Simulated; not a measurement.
# The I–V curve of a HfN/WSe2/NbC junction, part 3 of 3

What current flows through HfN/WSe2/NbC, and is the curve linear and symmetric? The lower electrode is HfN rock salt(111), the upper one NbC rock salt(111); the barrier is WSe2 3R layers (two layers in the relaxed core). In the first transport cell, after relaxation, the nearest pair of electrode and barrier is N–Se at 3.48 Å, at a slant, too long for a bond, at the lower face and Nb–Se at 2.64 Å, along the normal, at the upper one. A gap without bonds adds to the barrier. All share a net of side 3.3 Å, which strains the lower electrode by +3.0 %, the upper one by +3.7 % and the barrier by +0.0 %, against typed lattice constants near PBE's. The first steps treat the bulk electrodes alone.

PBE+D3(BJ) DFT, plane waves, PAW files (the session's first sound run).

So far. Step 4 (Relaxation): The largest force component on a free atom ends at 0.015 eV/Å. At one or more of this run's solves the program warned of density in the dipole ramp over its bound, where dipole, forces and levels can be off. Step 5 (Current under bias): All 5 points reached self-consistency. On every other mesh point the currents change by up to 14 %. The leads' potential repeats within 73 meV, on the large side, so longer leads could move the currents.

**6. The open system: T(E)**

This step: PBE DFT, plane waves, PAW files; ballistic transmission by layer matching between semi-infinite leads.

System of this step: HfN/WSe2/NbC. The cell holds 39 atoms: 8 N, 7 Hf, 6 Se, 3 W, 8 Nb and 7 C. Cell: a = 3.300 Å, b = 3.300 Å, c = 69.929 Å, α = 90.0°, β = 90.0°, γ = 120.0°. Regions: left electrode, 15 atoms (8 N and 7 Hf); barrier, 9 atoms (6 Se and 3 W); right electrode, 15 atoms (8 Nb and 7 C). Vacuum lies along c.

The relaxed core is set between ideal electrode layers (this cell holds 9 atomic planes between the electrodes; where that differs from the relaxed slab, whole periods were copied in or cut out without a new relaxation), which the solver continues as semi-infinite leads. A wide energy window on a coarse mesh (12×12) shows where the Fermi level lies against the barrier's bands; the projected density of states shows how far the metals' states reach in.

Input file input.yaml:

```yaml
crystal:
  lattice:
    - [3.3, 0.0, 0.0]
    - [-1.65, 2.8578838325, 0.0]
    - [0.0, 0.0, 69.9293744653]
  atoms:
    - { symbol: "N", position: [0.66666667, 0.33333333, 0.1001009955] }
    - { symbol: Hf, position: [0.0, 0.0, 0.1182616851] }
    - { symbol: "N", position: [0.33333333, 0.66666667, 0.1364223746] }
    - { symbol: Hf, position: [0.66666667, 0.33333333, 0.1545830641] }
    - { symbol: "N", position: [0.0, 0.0, 0.1727437537] }
    - { symbol: Hf, position: [0.33333333, 0.66666667, 0.1909044432] }
    - { symbol: "N", position: [0.66666667, 0.33333333, 0.2090651328] }
    - { symbol: Hf, position: [0.0, 0.0, 0.2272258223] }
    - { symbol: "N", position: [0.33333333, 0.66666667, 0.2453865119] }
    - { symbol: Hf, position: [0.66666667, 0.33333333, 0.2635472014] }
    - { symbol: "N", position: [0.0, 0.0, 0.281707891] }
    - { symbol: Hf, position: [0.33333333, 0.66666667, 0.2998685805] }
    - { symbol: "N", position: [0.66666667, 0.33333333, 0.31802927] }
    - { symbol: Hf, position: [0.0, 0.0, 0.3361899596] }
    - { symbol: "N", position: [0.33333333, 0.66666667, 0.3467052631] }
    - { symbol: Se, position: [0.66666667, 0.33333333, 0.3883736129] }
    - { symbol: W, position: [0.33333333, 0.66666667, 0.4123755] }
    - { symbol: Se, position: [0.66666667, 0.33333333, 0.4363172486] }
    - { symbol: Se, position: [0.33333333, 0.66666667, 0.4792067965] }
    - { symbol: W, position: [0.0, 0.0, 0.503144114] }
    - { symbol: Se, position: [0.33333333, 0.66666667, 0.5270858627] }
    - { symbol: Se, position: [0.0, 0.0, 0.5699754106] }
    - { symbol: W, position: [0.66666667, 0.33333333, 0.5939127281] }
    - { symbol: Se, position: [0.0, 0.0, 0.6181931038] }
    - { symbol: Nb, position: [0.0, 0.0, 0.6559092973] }
    - { symbol: C, position: [0.33333333, 0.66666667, 0.6692037391] }
    - { symbol: Nb, position: [0.66666667, 0.33333333, 0.6869495288] }
    - { symbol: C, position: [0.0, 0.0, 0.7046953184] }
    - { symbol: Nb, position: [0.33333333, 0.66666667, 0.7224411081] }
    - { symbol: C, position: [0.66666667, 0.33333333, 0.7401868977] }
    - { symbol: Nb, position: [0.0, 0.0, 0.7579326873] }
    - { symbol: C, position: [0.33333333, 0.66666667, 0.775678477] }
    - { symbol: Nb, position: [0.66666667, 0.33333333, 0.7934242666] }
    - { symbol: C, position: [0.0, 0.0, 0.8111700563] }
    - { symbol: Nb, position: [0.33333333, 0.66666667, 0.8289158459] }
    - { symbol: C, position: [0.66666667, 0.33333333, 0.8466616356] }
    - { symbol: Nb, position: [0.0, 0.0, 0.8644074252] }
    - { symbol: C, position: [0.33333333, 0.66666667, 0.8821532148] }
    - { symbol: Nb, position: [0.66666667, 0.33333333, 0.8998990045] }
kpoints:
  mp_grid: { grid: [12, 12, 1] }
scf:
  occupations: { method: fermi_dirac, width: 0.1 }
  max_iter: 150
hamiltonian:
  xc: pbe
output:
  transmission:
    kmesh: [12, 12]
    e_range: [-4, 2]
    de: 0.1
    leads: [[6, 8], [31, 33]]
  dos: { projected: true, e_range: [-6, 5], de: 0.05 }
  write_potential: true
  write_density: true
  volumetric_format: npy
```

The run is started by

```console
dft run input.yaml --threads 4 --pin off --max-ram 16384MiB --backend cpu --events-out ev --progress --plain --runs-dir out
```

Wall time 8.2 min (4 threads of Arm Neoverse V1, shared host); peak memory 6.4 GiB; 32 min of CPU time.

Numbers from this step:

```yaml
free_energy: -215295.9789 eV
fermi_energy: 13.24 eV
level_to_which_the_leads_are_filled: 0 eV from the Fermi level
transmission_at_the_fermi_level_a_spin_zone_mean: 3.09e-5
channels_of_the_lower_lead: 1.326
channels_of_the_upper_lead: 1.368
potential_step_in_the_lower_lead: 43.5 meV
potential_step_in_the_upper_lead: 71.2 meV
```

One spin. Transmission, zone mean against energy, zero at the Fermi level:

energy (eV), log10 transmission, zone mean and a bar from the least value:
```
    -4.00       -2.0 ######################
    -3.90       -1.6 #########################
    -3.80       -2.4 ##################
    -3.60       -2.2 ####################
    -3.40       -3.6 ########
    -3.20       -2.7 ################
    -3.00       -4.5 
    -2.80       -3.2 ############
    -2.60       -3.8 ######
    -2.30       -3.3 ##########
    -2.10       -3.6 ########
    -1.90       -2.0 ######################
    -1.70       -3.2 ############
    -1.50       -2.7 ################
    -1.30       -3.1 ############
    -1.10       -2.6 ################
    -0.90       -2.9 ##############
    -0.70       -4.2 ###
    -0.50       -3.7 #######
    -0.30       -4.0 ####
    -0.10       -4.5 #
     0.00       -4.5 
     0.10       -4.4 #
     0.30       -4.3 ##
     0.60       -3.8 ######
     0.80       -3.1 ############
     1.00       -2.5 ##################
     1.10       -1.6 #########################
     1.20       -2.0 ######################
     1.30       -1.4 ###########################
     1.40       -1.8 #######################
     1.60       -1.3 ###########################
     1.80       -1.0 ##############################
     2.00       -1.2 ############################
```

One spin. Open channels, zone mean against energy, zero at the Fermi level:

| energy (eV) | lower lead | upper lead |
| --- | --- | --- |
| -4.00 | 0.938 | 2.12 |
| -3.80 | 0.854 | 2 |
| -3.70 | 0.583 | 1.83 |
| -3.50 | 0.229 | 1.71 |
| -3.40 | 0.208 | 1.67 |
| -3.20 | 0.125 | 1.5 |
| -3.00 | 0.167 | 1.17 |
| -2.90 | 0.111 | 1.25 |
| -2.70 | 0.194 | 1.08 |
| -2.50 | 0.271 | 0.875 |
| -2.40 | 0.312 | 0.917 |
| -2.20 | 0.396 | 0.667 |
| -2.10 | 0.396 | 0.625 |
| -1.90 | 0.521 | 0.417 |
| -1.70 | 0.521 | 0.375 |
| -1.60 | 0.729 | 0.5 |
| -1.40 | 0.729 | 0.632 |
| -1.20 | 0.729 | 0.757 |
| -1.10 | 0.812 | 0.993 |
| -0.90 | 0.896 | 1.01 |
| -0.80 | 1.02 | 1.14 |
| -0.60 | 1.12 | 1.10 |
| -0.40 | 1.24 | 1.34 |
| -0.30 | 1.33 | 1.24 |
| -0.10 | 1.28 | 1.41 |
| 0.00 | 1.33 | 1.37 |
| 0.10 | 1.34 | 1.37 |
| 0.20 | 1.46 | 1.46 |
| 0.40 | 1.54 | 1.54 |
| 0.50 | 1.54 | 1.68 |
| 0.70 | 1.71 | 1.89 |
| 0.90 | 1.71 | 1.85 |
| 1.00 | 1.83 | 1.72 |
| 1.20 | 1.75 | 1.72 |
| 1.40 | 1.71 | 1.89 |
| 1.50 | 1.71 | 1.87 |
| 1.70 | 1.72 | 2.37 |
| 1.80 | 1.92 | 2.43 |
| 2.00 | 1.98 | 2.24 |

Transmission over k1 and k2. At 0.0000 eV from the Fermi level; zeros and values more than six decades under the largest are shown at that floor.

log10 of the mean of each cell; the least values stand at a floor. Values, 12 rows by 12 columns:
```
-9.3 -9.2 -7.0 -4.2 -4.2 -7.0 -9.2 -9.3 -7.3 -6.4 -6.4 -7.3
-6.8 -7.0 -6.5 -4.0 -3.5 -4.0 -6.5 -7.0 -6.8 -6.4 -9.5 -6.4
-6.0 -4.2 -4.0 -5.0 -4.6 -4.6 -5.0 -4.0 -4.2 -6.0 -6.4 -6.4
-6.8 -4.2 -3.5 -4.6 -5.4 -6.6 -5.4 -4.6 -3.5 -4.2 -6.8 -7.3
-9.3 -7.0 -4.0 -4.6 -6.6 -8.0 -8.0 -6.6 -4.6 -4.0 -7.0 -9.3
-9.2 -9.2 -6.5 -5.0 -5.4 -8.0 -9.5 -8.0 -5.4 -5.0 -6.5 -9.2
-9.3 -9.3 -7.0 -4.0 -4.6 -6.6 -8.0 -8.0 -6.6 -4.6 -4.0 -7.0
-6.8 -7.3 -6.8 -4.2 -3.5 -4.6 -5.4 -6.6 -5.4 -4.6 -3.5 -4.2
-6.0 -6.4 -6.4 -6.0 -4.2 -4.0 -5.0 -4.6 -4.6 -5.0 -4.0 -4.2
-6.8 -6.4 -9.5 -6.4 -6.8 -7.0 -6.5 -4.0 -3.5 -4.0 -6.5 -7.0
-9.3 -7.3 -6.4 -6.4 -7.3 -9.3 -9.2 -7.0 -4.2 -4.2 -7.0 -9.2
-9.2 -9.3 -6.8 -6.0 -6.8 -9.3 -9.2 -9.3 -6.8 -6.0 -6.8 -9.3
```
Columns: k1 (b1) from -0.5 to 0.417; rows upwards: k2 (b2) from -0.5 to 0.417.

Open channels of the lower lead over k1 and k2. At 0.0000 eV from the Fermi level.

Ten even steps from '0' (0.00) to '9' (2.00):
```
555995555555
555595555505
995599559955
599959599955
555999999555
555559995555
555599999955
555999595999
955995599559
550555559555
555555559955
555955555955
```
Columns: k1 (b1) from -0.5 to 0.417; rows upwards: k2 (b2) from -0.5 to 0.417.

Open channels of the upper lead over k1 and k2. At 0.0000 eV from the Fermi level.

Ten even steps from '_' (0.00) to '@' (3.00):
```
------****--------------
------**--**--------__--
********----********----
--**----**--**----**----
----**----@@@@----**----
------****@@**@@****----
------**----@@@@----**--
------**----**--**----**
**----********----******
----__--------**--**----
----------------****----
------**----------**----
```
Columns: k1 (b1) from -0.5 to 0.417; rows upwards: k2 (b2) from -0.5 to 0.417.

Projected DOS an atom over height of the atomic layer and energy from the Fermi level. Layers: N Hf N Hf N Hf N Hf N Hf N Hf N Hf N Se W Se Se W Se Se W Se Nb C Nb C Nb C Nb C Nb C Nb C Nb C Nb; projections on atoms miss part of the total, and the computed bands can run out at the top of the range; a column is the mean of 3 neighbouring layers, the last of those left over.

Values in states/eV, 22 rows by 13 columns, each cell a mean:
```
0.05 0.09 0.08 0.09 0.05 0.13 0.01 0.01 0.03 0.04 0.04 0.05 0.10
0.26 0.62 0.38 0.58 0.30 0.64 0.24 0.16 0.28 0.13 0.13 0.12 0.20
0.36 0.83 0.55 0.75 0.35 0.35 0.69 0.29 0.63 0.30 0.33 0.25 0.30
0.28 0.89 0.56 0.94 0.26 0.52 0.47 0.52 1.14 0.71 1.11 0.81 0.73
0.30 0.84 0.74 0.87 0.27 1.30 0.66 0.56 0.90 0.67 1.21 0.81 1.19
0.20 0.59 0.38 0.64 0.19 1.24 1.30 0.69 0.77 0.64 0.90 0.60 1.27
0.17 0.56 0.31 0.57 0.14 0.52 1.15 1.09 0.86 0.74 1.18 0.70 1.19
0.21 0.57 0.30 0.57 0.13 0.09 0.56 1.08 0.63 0.57 0.86 0.55 1.12
0.13 0.42 0.32 0.41 0.08 0.01 0.07 0.54 0.53 0.53 0.57 0.48 0.72
0.25 0.41 0.28 0.39 0.10 0.01 0.01 0.16 0.44 0.39 0.50 0.40 0.58
1.29 0.31 0.19 0.28 0.09 0.28 0.03 0.14 0.62 0.25 0.45 0.27 0.87
0.90 0.26 0.18 0.23 0.19 0.80 0.30 0.14 0.68 0.27 0.33 0.25 0.82
0.56 0.21 0.16 0.19 1.17 0.72 0.82 0.17 0.41 0.23 0.24 0.27 0.48
0.60 0.12 0.11 0.21 1.13 0.93 0.65 0.85 0.31 0.21 0.17 0.16 0.14
0.33 0.16 0.07 0.07 0.23 0.97 0.94 0.46 0.12 0.15 0.18 0.16 0.13
0.03 0.05 0.05 0.10 0.56 0.79 1.01 0.89 0.26 0.35 0.31 0.36 0.35
0.04 0.07 0.11 0.11 0.25 0.80 0.74 0.95 0.66 0.57 0.53 0.56 0.86
0.16 0.21 0.34 0.17 0.19 0.57 0.83 0.79 1.13 1.13 1.15 1.03 1.16
0.69 0.55 0.49 0.57 0.95 0.96 0.59 0.91 0.98 1.48 1.54 1.49 0.96
0.92 0.63 0.89 0.63 0.98 0.52 0.86 0.61 0.90 0.71 0.77 0.78 0.74
0.54 1.34 1.88 1.38 0.60 0.82 0.61 0.47 0.55 0.49 0.43 0.52 0.43
0.47 0.93 1.10 0.84 0.33 0.60 0.73 0.86 0.47 0.48 0.50 0.49 0.33
```
Columns: height of the atomic layer (Å) from 8.27 to 61.7 (not evenly spaced); rows upwards: energy from the Fermi level (eV) from -6 to 5.

At the Fermi level the transmission is 3.1e-5, as a zone mean for one spin on this coarse mesh. At the Fermi level the layers of this cell's barrier hold from 0.0053 to 0.28 states an eV and atom. In the worse lead the potential repeats within 71 meV, which the program flags as too much for a lead, so G carries that doubt.

**7. A repeat with changed settings**

This step: LDA DFT, plane waves, PAW files; current against voltage, self-consistent between two reservoirs; changed: hamiltonian.xc = "lda", magnetization = null, scf.convergence.dr2_threshold = 1e-06.

System of this step: HfN/WSe2/NbC. The cell holds 43 atoms: 9 N, 8 Hf, 6 Se, 3 W, 9 Nb and 8 C. Its edges and angles: a = 3.300 Å, b = 3.300 Å, c = 74.951 Å, α = 90.0°, β = 90.0°, γ = 120.0°. Regions: left electrode, 17 atoms (9 N and 8 Hf); barrier, 9 atoms (6 Se and 3 W); right electrode, 17 atoms (9 Nb and 8 C). Vacuum lies along c.

This run repeats an earlier one, its twin (the current run, 9 atomic planes between the electrodes), with two settings changed (hamiltonian.xc, scf.convergence.dr2_threshold; files written aside). It is meant to test how much rests on the functional and whether the numerical route changes the result or only the time. Where the input is shown as a difference, that is against the step before, not the twin.

Input file input.yaml:

```yaml
crystal:
  lattice:
    - [3.3, 0.0, 0.0]
    - [-1.65, 2.8578838325, 0.0]
    - [0.0, 0.0, 74.9512097226]
  atoms:
    - { symbol: "N", position: [0.0, 0.0, 0.0933940896] }
    - { symbol: Hf, position: [0.33333333, 0.66666667, 0.1103379877] }
    - { symbol: "N", position: [0.66666667, 0.33333333, 0.1272818858] }
    - { symbol: Hf, position: [0.0, 0.0, 0.1442257839] }
    - { symbol: "N", position: [0.33333333, 0.66666667, 0.161169682] }
    - { symbol: Hf, position: [0.66666667, 0.33333333, 0.1781135801] }
    - { symbol: "N", position: [0.0, 0.0, 0.1950574782] }
    - { symbol: Hf, position: [0.33333333, 0.66666667, 0.2120013763] }
    - { symbol: "N", position: [0.66666667, 0.33333333, 0.2289452744] }
    - { symbol: Hf, position: [0.0, 0.0, 0.2458891725] }
    - { symbol: "N", position: [0.33333333, 0.66666667, 0.2628330706] }
    - { symbol: Hf, position: [0.66666667, 0.33333333, 0.2797769687] }
    - { symbol: "N", position: [0.0, 0.0, 0.2967208668] }
    - { symbol: Hf, position: [0.33333333, 0.66666667, 0.3136647649] }
    - { symbol: "N", position: [0.66666667, 0.33333333, 0.330608663] }
    - { symbol: Hf, position: [0.0, 0.0, 0.3475525611] }
    - { symbol: "N", position: [0.33333333, 0.66666667, 0.3573633246] }
    - { symbol: Se, position: [0.66666667, 0.33333333, 0.3962398371] }
    - { symbol: W, position: [0.33333333, 0.66666667, 0.4186335644] }
    - { symbol: Se, position: [0.66666667, 0.33333333, 0.4409711826] }
    - { symbol: Se, position: [0.33333333, 0.66666667, 0.4809870711] }
    - { symbol: W, position: [0.0, 0.0, 0.5033205551] }
    - { symbol: Se, position: [0.33333333, 0.66666667, 0.5256581733] }
    - { symbol: Se, position: [0.0, 0.0, 0.5656740618] }
    - { symbol: W, position: [0.66666667, 0.33333333, 0.5880075458] }
    - { symbol: Se, position: [0.0, 0.0, 0.6106611025] }
    - { symbol: Nb, position: [0.0, 0.0, 0.6458502586] }
    - { symbol: C, position: [0.33333333, 0.66666667, 0.6582539544] }
    - { symbol: Nb, position: [0.66666667, 0.33333333, 0.6748107515] }
    - { symbol: C, position: [0.0, 0.0, 0.6913675485] }
    - { symbol: Nb, position: [0.33333333, 0.66666667, 0.7079243456] }
    - { symbol: C, position: [0.66666667, 0.33333333, 0.7244811427] }
    - { symbol: Nb, position: [0.0, 0.0, 0.7410379397] }
    - { symbol: C, position: [0.33333333, 0.66666667, 0.7575947368] }
    - { symbol: Nb, position: [0.66666667, 0.33333333, 0.7741515338] }
    - { symbol: C, position: [0.0, 0.0, 0.7907083309] }
    - { symbol: Nb, position: [0.33333333, 0.66666667, 0.807265128] }
    - { symbol: C, position: [0.66666667, 0.33333333, 0.823821925] }
    - { symbol: Nb, position: [0.0, 0.0, 0.8403787221] }
    - { symbol: C, position: [0.33333333, 0.66666667, 0.8569355192] }
    - { symbol: Nb, position: [0.66666667, 0.33333333, 0.8734923162] }
    - { symbol: C, position: [0.0, 0.0, 0.8900491133] }
    - { symbol: Nb, position: [0.33333333, 0.66666667, 0.9066059104] }
kpoints:
  mp_grid: { grid: [12, 12, 1] }
scf:
  occupations: { method: fermi_dirac, width: 0.1 }
  max_iter: 150
  convergence: { dr2_threshold: 1.0e-06 }
hamiltonian:
  xc: lda
output:
  current_voltage:
    bias: [0.2, 0.5, -0.2, -0.5]
    kmesh: [18, 18]
    leads: [[7, 9], [34, 36]]
    electrode_ends: [16, 26]
  write_potential: true
  write_density: true
  volumetric_format: npy
```

It took 76 min on 4 threads; peak memory 7.7 GiB.

The run was cut off at the time limit after its SCF loop had closed; no result of it is taken.

**8. What came out**

* conductance at zero bias: 2.8e10 S/m²
* current density at -0.5 V: -1.6e10 A/m²
* current density at -0.2 V: -6.2e9 A/m²
* current density at +0.2 V: 5.5e9 A/m²
* current density at +0.5 V: 1.6e10 A/m²

At 0.5 V the junction carries 1.6e10 A/m². Against the linear law (zero-bias conductance times bias) the currents are 1.1 (-0.5 V), 1.1 (-0.2 V), 0.99 (+0.2 V) and 1.1 (+0.5 V) times as large. At the Fermi level the layers of the barrier in the wide-window run (9 planes) hold from 0.0053 to 0.28 states an eV and atom. The forward current is 0.89 times the reverse one at ±0.2 V and 1.0 times the reverse one at ±0.5 V. On every other mesh point the current differs by up to 14 %, and the leads' misfit reaches 73 meV; ratios near 1 within such errors aren't resolved. At -0.5 V, -0.2 V, +0.2 V and +0.5 V states bound at the junction, filled by the side they lie on, hold more charge than the bias moved, so the potential there rests on that rule. Between 99 and 99 % of the bias drops across the junction. No spin-orbit coupling, phonons, disorder or image charges enter; the interfaces are ordered, one cell wide and lattice-matched by strain. Semilocal gaps are too small, which can bring a band edge of the barrier nearer to the Fermi level than it is.

[Logs are printed without paths, hosts, clocks, repeated set-up lines and the standing remarks that a program may print on its own settings, such as how far it seeks lower states.]

[Hosts, paths, dates, database ids (printed as entryN), source tags and the programs' standing remarks are cut or masked in the printed files.]
